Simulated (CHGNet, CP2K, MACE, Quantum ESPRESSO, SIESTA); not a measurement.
# Counterpoise by hand: WS2 on W(110) (39 atoms), CP2K double zeta, PBE+D3(BJ)

The cell holds 39 atoms (29 W and 10 S). Recipe: 1 layer(s) of WS2 at its own lattice constant on a slab of W(110) strained in the plane by up to 1.9 % to a common cell of 44 Å^2; gaps of 2.35 Å as starting values, 15 Å of vacuum, lowest layers held; not relaxed, displaced by a Gaussian of 0.01 Å. Lattice constants are starting values near those of PBE.

Calculated with CP2K 2026.2: PBE+D3(BJ); DZVP-MOLOPT-SR, GTH-PBE potentials, 600 Ry; k-points 2×1×1. All runs use one cell and frozen positions; the face is 43.79 Å².

```
                                              run  free energy (eV)
                                       whole cell        -56649.087
                                 lower part alone        -44562.978
                                 upper part alone        -12081.325
lower part, with the upper part's basis functions        -44563.074
upper part, with the lower part's basis functions        -12081.507
```

Task: Find the interaction energy per area with and without counterpoise, and the basis set superposition error of each part.

Worked:

Uncorrected: -56649.087 − (-44562.978) − (-12081.325) = -4.784 eV, or -109.3 meV/Å².

The added functions change the lower part by -44563.074 − (-44562.978) = -0.096 eV and the upper part by -12081.507 − (-12081.325) = -0.182 eV, both downwards, as a larger basis should.

Counterpoise: -56649.087 − (-44563.074) − (-12081.507) = -4.506 eV, or -102.9 meV/Å².

A plane-wave run of the same three cells (Quantum ESPRESSO, PBE+D3(BJ); plane waves, SSSP efficiency, 45/360 Ry; k-points 2×1×1), whose basis doesn't follow the atoms, gives -4.692 eV, or -107.2 meV/Å². The uncorrected value lies 2.1 meV/Å² from it and the corrected one 4.2, on the other side. The dispersion terms, which don't depend on the basis, add -75.7 meV/Å² here and -76.2 in the plane-wave runs, so the programs' settings for them differ; with each taken off, the corrected value is -27.2 against -30.9 meV/Å².

Limits: the two programs also differ in potentials, and the geometry isn't a DFT minimum.

Measured cost of this study's runs, whether or not they are used above (PBE+D3(BJ), k-mesh 2×1×1), on shared hosts:

| program | run | formula | atoms | basis | hardware | runs | wall time |
| --- | --- | --- | --- | --- | --- | --- | --- |
| Quantum ESPRESSO's pw.x | SCF | W29S10 | 39 | – | 4 MPI ranks of Arm Neoverse V2 | 1 | 17 min |
| Quantum ESPRESSO's pw.x | SCF | W | 24 | – | 4 MPI ranks of Arm Neoverse V2 | 1 | 8.1 min |
| Quantum ESPRESSO's pw.x | SCF | WS2 | 15 | – | 4 MPI ranks of Arm Neoverse V2 | 1 | 3.8 min |

[Logs are printed without paths, hosts, clocks, repeated set-up lines and the standing remarks that a program may print on its own settings, such as how far it seeks lower states.]

[Hosts, paths, dates, database ids (printed as entryN), source tags and the programs' standing remarks are cut or masked in the printed files.]

[This study's Quantum ESPRESSO runs used version 7.5.]
